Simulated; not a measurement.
```xyz
3
Lattice="0.000 1.969 1.969 1.969 0.000 1.969 1.969 1.969 0.000" Properties=species:S:1:pos:R:3 pbc="T T T" subject="Lattice dynamics of BeH2 (model cell, started as fluorite)" method="DFT PBEsol, scalar-relativistic, plane waves, PAW" program="unnamed code" settings_of_one_run="cutoff 420 eV, 16×16×16 k-mesh, 4×4×4 q-mesh, Methfessel-Paxton occupations, smearing width 0.15 eV" cost="4 runs, 48 s in all on 4 threads of Arm Neoverse V2, shared host (the runs of this entry)" notes="The structure was built from a prototype and need not be the compound’s stable phase. The program’s warnings: phonon interpolation lacks quadrupole term and vibrations at or below zero. With no gap, or one that is small against the smearing, the frequencies hang on the k mesh and the smearing, most of all near Kohn anomalies. The starting cell was built on a prototype and not taken from a measurement, so the phase need not exist. These are harmonic frequencies at zero temperature: anharmonic shifts, linewidths and thermal expansion are left out." space_group_after_relaxation_within_0p01_a="Fm-3m" volume_per_atom="5.09 Å³" electronic_character="no gap on this mesh" highest_optical_mode_at_the_zone_centre_no_lo_to_term="1218 cm⁻¹" lowest_optical_zone_centre_mode="445 cm⁻¹" lowest_mode_on_the_q_mesh_acoustic_modes_at_gamma_apart="-1502 cm⁻¹" highest_frequency_on_the_path_or_at_a_solved_wavevector="1369 cm⁻¹" imaginary_modes_on_the_4x4x4_q_mesh="yes"
Be    0.000    0.000    0.000
H     0.985    0.985    0.985
H     2.954    2.954    2.954
```

[Logs are printed without paths, hosts, clocks, repeated set-up lines and the standing remarks that a program may print on its own settings, such as how far it seeks lower states.]

[Hosts, paths, dates, database ids (printed as entryN), source tags and the programs' standing remarks are cut or masked in the printed files.]
